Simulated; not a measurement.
# The gap of Y2CF2/Y2CF2 (MXene multilayer): a ladder of methods and an error budget, part 2 of 2

The study climbs from cheap functionals to G0W0 on Y2CF2/Y2CF2 (MXene multilayer) and then asks what each convergence step is worth.

Density functionals, hybrids, G0W0, plane waves, PAW. Known limits of the many-body steps: not at the basis limit; coarse mesh for a sheet; no spin-orbit coupling.

So far. Step 3 (PBE bands): The gap is indirect, with the least direct gap 0.16 eV higher. Step 4 (PBE+SOC): The gap is that of PBE.

## Step 5: HSE06

The screened hybrid is the usual rung above semilocal functionals: a quarter of exact exchange, cut off beyond a few ångström.

This step: DFT, HSE06, plane waves, PAW.

input.yaml

```yaml
crystal:
  lattice:
    - [3.5911971115, 0.0, 0.0]
    - [-1.7955985558, 3.1100679286, 0.0]
    - [0.0, 0.0, 46.3]
  atoms:
    - { symbol: C, position: [0.0, 0.0, 0.4297657445] }
    - { symbol: "Y", position: [0.3333333333, 0.6666666667, 0.4591384985] }
    - { symbol: "Y", position: [0.6666666667, 0.3333333333, 0.4002769167] }
    - { symbol: F, position: [0.6666666667, 0.3333333333, 0.4834332773] }
    - { symbol: F, position: [0.3333333333, 0.6666666667, 0.375222731] }
    - { symbol: C, position: [0.0, 0.0, 0.5702342555] }
    - { symbol: "Y", position: [0.3333333333, 0.6666666667, 0.5997230833] }
    - { symbol: "Y", position: [0.6666666667, 0.3333333333, 0.5408615015] }
    - { symbol: F, position: [0.6666666667, 0.3333333333, 0.624777269] }
    - { symbol: F, position: [0.3333333333, 0.6666666667, 0.5165667227] }
  periodic: [true, true, false]
kpoints:
  mp_grid: { grid: [6, 6, 1] }
  band_path:
    path: [[0.0, 0.0, 0.0], [0.5, 0.0, 0.0], [0.3333333333, 0.3333333333, 0.0]]
    npoints: 1
hamiltonian:
  xc: hse06
scf:
  occupations: { method: fixed }
  n_extra_bands: 7
output:
  eigenvalues: true
```

On the command line:

```console
$ dft run input.yaml --threads 4 --pin off --max-ram 17510MiB --backend cpu --events-out ev --progress --plain --runs-dir out
```

Numbers of over 12 decimals in the logs are rounded to 6 here.

What it wrote:

```text
[...]
davidson cushion auto → on  (no smearing: the cushion is to keep the highest requested band from converging to the state above it; pin scf.eigensolver.cushion to override)
Crystal: 10 atoms, lattice volume = 517.119 Å³
Basis set: ecut = 420 eV, 9935 PW (Γ)
Bands: 47, of which v1, the nominal top of the filled ones, is band 40 counted from 1 (39 counted from 0)
Symmetry: 12 space group operations
[...]
k-points: 7 of 36
[...]
k-point 0: bands = [... 36 lower, -4.6048, -4.6048, -4.6021, -4.6021, -1.0442, -1.0245, -0.4828, -0.4828, ... 3 higher]
  k-point 1: bands = [... 36 lower, -5.3273, -5.2457, -4.7115, -4.6794, -1.3190, -1.2140, -0.7050, -0.6229, ... 3 higher]
  k-point 2: bands = [... 36 lower, -5.4692, -5.4275, -4.8071, -4.7838, -2.3070, -2.1381, 0.0362, 0.2733, ... 3 higher]
  k-point 6: bands = [... 36 lower, -5.9339, -5.9339, -5.3111, -5.2833, -0.8123, -0.5568, 0.3205, 0.3205, ... 3 higher]
  the weakly bound empty levels are not read free of the cell's end (exact_exchange)
[key lines of the parts left out:]
Free energy (F): -19152.757968 eV
Fermi energy:    -4.602071 eV
```

Elapsed: 3.1 min, on 4 threads of Arm Neoverse V1, shared host; peak memory 9.3 GiB.

Numbers from this step:

```yaml
gap: 1.912 eV
valence_top_at: Γ
conduction_bottom_at: M
least_direct_gap: 2.115 eV
ionisation_potential_top_face: 4.602 eV
electron_affinity_top_face: 2.690 eV
```

The gap stands +0.79 eV against PBE.

## Step 6: G0W0, 6×6×1 mesh, 173 empty bands, screening to 28 eV

G0W0 replaces the xc potential by the self-energy, built once from these orbitals. Only a window of levels is corrected, while the sums run over the empty bands that the input names.

This step: G0W0 on PBE, plane waves, PAW.

input.yaml, as its differences from that of step 5:

```diff
@@ -19,11 +19,11 @@
   mp_grid: { grid: [6, 6, 1] }
-  band_path:
-    path: [[0.0, 0.0, 0.0], [0.5, 0.0, 0.0], [0.3333333333, 0.3333333333, 0.0]]
-    npoints: 1
 hamiltonian:
-  xc: hse06
+  xc: pbe
 scf:
   occupations: { method: fixed }
-  n_extra_bands: 7
-output:
-  eigenvalues: true
+gw:
+  n_empty_bands: 173
+  ecut_chi: 28
+  qp_bands: [v3, c3]
+  qp_kpoints: band_edges
+  screening: { model: contour_deformation }
```

What it wrote:

```text
[...]
Crystal: 10 atoms, lattice volume = 517.119 Å³
Basis set: ecut = 420 eV, 9935 PW (Γ)
Bands: 50, of which v1, the nominal top of the filled ones, is band 40 counted from 1 (39 counted from 0)
Symmetry: 12 space group operations
[...]
k-points: 7 of 36
[...]
5    39     -4.8204   -16.8288     2.5482   -14.3522  0.7096    -4.7491    -4.7488  root
     5    40     -4.7980   -16.9215     2.5650   -14.4217  0.7105    -4.7329    -4.7327  root
     5    41     -2.2166    -9.1086    -3.7521   -13.8362  0.7374    -1.1466    -1.2411  root
     5    42     -2.0575    -9.1827    -3.8440   -14.0069  0.7326    -0.9723    -1.0774  root ?
     5    43     -0.6171    -8.7176    -4.3728   -14.1275  0.7071     0.4928     0.4199  root
[key lines of the parts left out:]
SCF converged after 9 iterations
Free energy (F): -19142.998458 eV
Fermi energy:    -4.242866 eV
```

The job ended after 91 s (4 threads; peak memory 1.7 GiB).

This step gave:

- bands summed: 213
- plane waves in the screening matrix: 201
- G0W0 gap on the mesh: 1.804 eV
- k of the valence top: 0, 0, 0
- k of the conduction bottom: 0, -0.5, 0
- starting gap on the mesh: 1.118 eV
- least direct G0W0 gap on the computed points: 1.960 eV

The gap on the mesh goes from 1.12 eV to 1.80 eV, a correction of +0.69 eV. Between the two edge states, bare exchange in place of the xc potential would open the gap by 6.46 eV, and correlation takes back 5.78 eV.

## Step 7: G0W0, 6×6×1 mesh, 415 empty bands, screening to 50 eV

Bands and screening cutoff are moved together, since each hides the error of the other.

input.yaml, as its differences from that of step 6:

```diff
@@ -23,5 +23,6 @@
   occupations: { method: fixed }
+  convergence: { dr2_threshold: 1.0e-10 }
 gw:
-  n_empty_bands: 173
-  ecut_chi: 28
+  n_empty_bands: 415
+  ecut_chi: 50.0
   qp_bands: [v3, c3]
```

What it wrote:

```text
[...]
Crystal: 10 atoms, lattice volume = 517.119 Å³
Basis set: ecut = 420 eV, 9935 PW (Γ)
Bands: 50, of which v1, the nominal top of the filled ones, is band 40 counted from 1 (39 counted from 0)
Symmetry: 12 space group operations
[...]
k-points: 7 of 36
[...]
SCF iter   1: F=—  HF=-19143.005363 eV  |F-HF|=—  |Δ(HF+E_count)|=         —  Δρ=2.52e-3  dr2=3.39e-2  ethr=1.77e-3  ⟨swp⟩=7.7  Hψ=1702  notcnv=0  defer=51
[...]
SCF iter  13: F=-19142.998458 eV  HF=-19142.998458 eV  |F-HF|=5.09e-11  |Δ(HF+E_count)|=  5.46e-11  Δρ=5.47e-8  dr2=3.06e-11  ethr=1.00e-12  ⟨swp⟩=2.1  Hψ=780  notcnv=0
SCF 1 converged in 13 iterations: F = -19142.998458 eV  dr2 = 3.06e-11
[...]
G₀W₀ screening: q 1/7
[... further progress lines ...]
SCF converged after 13 iterations
Free energy (F): -19142.998458 eV
[...]
Internal energy: -19142.998458 eV  (E = F + TS)
E sigma→0 (E₀):  -19142.998458 eV
Fermi energy:    -4.242699 eV
[...]
--- Band table (eV; the first three rows and the last of 7) ---
  k-point 0: bands = [... 36 lower, -4.2433, -4.2433, -4.2427, -4.2427, -1.4106 (-1.4106°), -1.3881 (-1.3881°), -1.1420 (-1.1420°), -1.1420 (-1.1420°), ... 6 higher]
  k-point 1: bands = [... 36 lower, -4.9022, -4.8159, -4.3445, -4.3102, -1.8705, -1.7776, -1.1510 (-1.1510°), -1.0300 (-1.0300°), ... 6 higher]
  k-point 2: bands = [... 36 lower, -4.9581, -4.9106, -4.4171, -4.3927, -2.7758, -2.6137, -0.5325, -0.2728, ... 6 higher]
  k-point 6: bands = [... 36 lower, -5.3866, -5.3866, -4.8263, -4.7980, -1.4021, -1.1838, -0.3800, -0.3800, ... 6 higher]
  ° read free of the cell's end (the report's vacuum.weakly_bound_levels)
[...]
0    38     -4.2433   -17.1457     1.9722   -15.1149  0.7093    -4.3020    -4.3018  root
     0    39     -4.2427   -17.0798     1.9574   -15.0638  0.7092    -4.3014    -4.3012  root
     0    40     -4.2427   -17.0798     1.9574   -15.0638  0.7092    -4.3014    -4.3012  root
     0    41     -1.4106    -3.8995    -2.7887    -7.1384  0.7977    -0.9498    -0.9605  root
     0    42     -1.3881    -3.8957    -2.7615    -7.1238  0.7971    -0.9097    -0.9216  root
     0    43     -1.1420    -8.5197    -4.7473   -14.1789  0.7192    -0.1526    -0.2302  root
     1    38     -4.8159   -16.7544     2.1193   -14.4885  0.6991    -4.9637    -4.9625  root
     1    39     -4.3445   -16.7915     1.9388   -14.7879  0.7074    -4.4095    -4.4093  root
     1    40     -4.3102   -16.9121     1.9561   -14.8930  0.7081    -4.3734    -4.3732  root
     1    41     -1.8705    -8.4214    -4.2599   -13.4826  0.7312    -1.0180    -1.0691  root
     1    42     -1.7776    -8.4915    -4.3087   -13.6171  0.7281    -0.9044    -0.9607  root
     1    43     -1.1510    -5.9304    -3.6335   -10.1480  0.7621    -0.5465    -0.5670  root
     2    38     -4.9106   -17.2201     2.4091   -14.5640  0.7010    -5.1610    -5.1575  root
     2    39     -4.4171   -16.8025     1.9940   -14.7341  0.7056    -4.4918    -4.4915  root
     2    40     -4.3927   -16.8631     1.9989   -14.7904  0.7061    -4.4667    -4.4664  root
     2    41     -2.7758    -8.6126    -3.8861   -13.2443  0.7402    -1.9938    -2.0302  root
     2    42     -2.6137    -8.8281    -3.9169   -13.5019  0.7364    -1.8154    -1.8568  root
     2    43     -0.5325    -7.5359    -4.1720   -12.4075  0.7337     0.2033     0.1671  root
     3    38     -4.7770   -17.0441     2.3197   -14.5153  0.7028    -4.9884    -4.9861  root
     3    39     -4.4218   -16.9597     2.0366   -14.8441  0.7052    -4.5011    -4.5008  root
     3    40     -4.4028   -16.9972     2.0374   -14.8814  0.7057    -4.4816    -4.4813  root
     3    41     -3.1251    -8.6876    -3.7278   -13.1339  0.7423    -2.3750    -2.4066  root
     3    42     -2.9297    -9.0582    -3.7364   -13.5274  0.7383    -2.1602    -2.1969  root
     3    43      0.0073    -8.0797    -4.5624   -13.4399  0.7214     0.8458     0.8051  root
[...]
4    42     -1.6554    -9.2588    -4.1599   -14.2543  0.7212    -0.7596    -0.8198  root
     4    43     -1.5560    -8.3761    -4.4214   -13.6155  0.7216    -0.6789    -0.7380  root
     5    38     -4.9183   -16.4318     2.0857   -14.1803  0.6974    -5.0856    -5.0841  root
     5    39     -4.8203   -16.8287     2.2770   -14.3522  0.7008    -5.0220    -5.0198  root
     5    40     -4.7978   -16.9214     2.2967   -14.4217  0.7016    -5.0030    -5.0008  root
     5    41     -2.2165    -9.1087    -3.9391   -13.8362  0.7310    -1.3794    -1.4280  root
     5    42     -2.0574    -9.1828    -4.0264   -14.0069  0.7254    -1.2045    -1.2597  root
     5    43     -0.6170    -8.7177    -4.5737   -14.1275  0.6878     0.2349     0.2191  root
```

Wall time 4.5 min (4 threads); peak memory 3.5 GiB.

Numbers from this step:

```
bands summed                                 : 455
plane waves in the screening matrix          : 401
q-points in the mesh                         : 36
G0W0 gap on the mesh                         : 1.895 eV
k of the valence top                         : 0, 0, 0
k of the conduction bottom                   : 0, -0.5, 0
starting gap on the mesh                     : 1.118 eV
Z at the valence top                         : 0.7092
Z at the conduction bottom                   : 0.7423
least direct G0W0 gap on the computed points : 2.075 eV
```

Against the run with 6×6×1 mesh, 173 empty bands, screening to 28 eV, the gap moves by +0.09 eV.

Limits: finite bands, cutoff and mesh; coarse mesh for a sheet; no spin-orbit coupling. v1 is the top filled band, c1 the lowest empty one. The levels before and after the correction (eV, zero at the valence-band top of each column):

```tsv
	conduction bottom	valence top
Kohn-Sham	1.12	0.00
G0W0	1.89	0.00
```

```tsv
	level	occupation	energy (eV)
Kohn-Sham	Γ v3-v1	2	-0.001
Kohn-Sham	Γ c1	0	2.832
Kohn-Sham	Γ c2	0	2.855
Kohn-Sham	Γ c3	0	3.101
Kohn-Sham	(0 -0.5 0) v3	2	-0.534
Kohn-Sham	(0 -0.5 0) v2	2	-0.179
Kohn-Sham	(0 -0.5 0) v1	2	-0.160
Kohn-Sham	(0 -0.5 0) c1	0	1.118
Kohn-Sham	(0 -0.5 0) c2	0	1.313
Kohn-Sham	(0 -0.5 0) c3	0	4.250
G0W0	Γ v3-v1	2	-0.001
G0W0	Γ c1	0	3.341
G0W0	Γ c2	0	3.380
G0W0	Γ c3	0	4.071
G0W0	(0 -0.5 0) v3	2	-0.685
G0W0	(0 -0.5 0) v2	2	-0.200
G0W0	(0 -0.5 0) v1	2	-0.180
G0W0	(0 -0.5 0) c1	0	1.895
G0W0	(0 -0.5 0) c2	0	2.104
G0W0	(0 -0.5 0) c3	0	5.106
```

How the two edges are built up, in eV (the quasiparticle level is the starting level plus Σx plus Σc less Vxc):

```tsv
run	edge	start	Σx	Σc	Vxc	Z	QP
213 bands	valence top	-4.24	-17.08	2.23	-15.06	0.72	-4.03
213 bands	conduction bottom	-3.13	-8.69	-3.55	-13.13	0.75	-2.23
455 bands	valence top	-4.24	-17.08	1.96	-15.06	0.71	-4.30
455 bands	conduction bottom	-3.13	-8.69	-3.73	-13.13	0.74	-2.41
```

## Step 8: The ladder

Times are wall times on 4 threads of Arm Neoverse V1, shared host, good to a factor of about two. G0W0 rows are gaps on the mesh, lowered by the amount that the mesh misses the start's edges, a rough step that assumes the same correction there.

```tsv
level	gap (eV)	least direct gap (eV)	time
PBE	1.12	1.28	11 s
PBE+SOC	1.11	1.28	56 s
HSE06	1.91	2.12	3.1 min
G0W0@PBE (173 empty bands)	1.80	-	91 s
G0W0@PBE (415 empty bands)	1.89	-	4.5 min
```

## Step 9: Adding up the best estimate

```tsv
term	eV	running total (eV)
G0W0 on the mesh, top rung	1.895	1.895
to the limit, by a line in one over the bands through the two top rungs	+0.080	1.975
spin-orbit change, from PBE	−0.003	1.971
```

## Step 10: Outcome

```
PBE gap                                        : 1.12 eV, indirect
HSE06                                          : 1.91 eV
G0W0, top rung on the mesh                     : 1.89 eV
best estimate, G0W0@PBE with spin-orbit change : 1.97 eV
GW settings of the top rung                    : 6×6×1 mesh, 415 empty bands, screening to 50 eV
known limits                                   : one-shot GW, static lattice; one k mesh, untested; coarse mesh for a sheet
```

In words: The best estimate for G0W0@PBE is 1.97 eV, indirect by PBE+SOC, against 1.11 eV at the start (both with spin-orbit coupling). The limit rests on the two highest rungs, unchecked by another pair. Among the functionals HSE06 comes nearest: −0.06 eV from the estimate. All runs took 12 min, 53 % of it in G0W0. Here neighbouring layers have come within bonding distance, so this is no stack of separate sheets. The mesh in the plane is coarse for a sheet; gap and any exciton binding can still move on denser ones.

[Paths, hosts, dates, memory and timing lines, banners, echoed tables and standing remarks are left out of the program output.]

[Logs are printed without paths, hosts, clocks, repeated set-up lines and the standing remarks that a program may print on its own settings, such as how far it seeks lower states.]

[Runs of the session that timed out or met a known fault of the program may be left out.]

[Cells called generated may have been cut or substituted from an entry of the Crystallography Open Database or the Materials Project.]

[Hosts, paths, dates, database ids (printed as entryN), source tags and the programs' standing remarks are cut or masked in the printed files.]
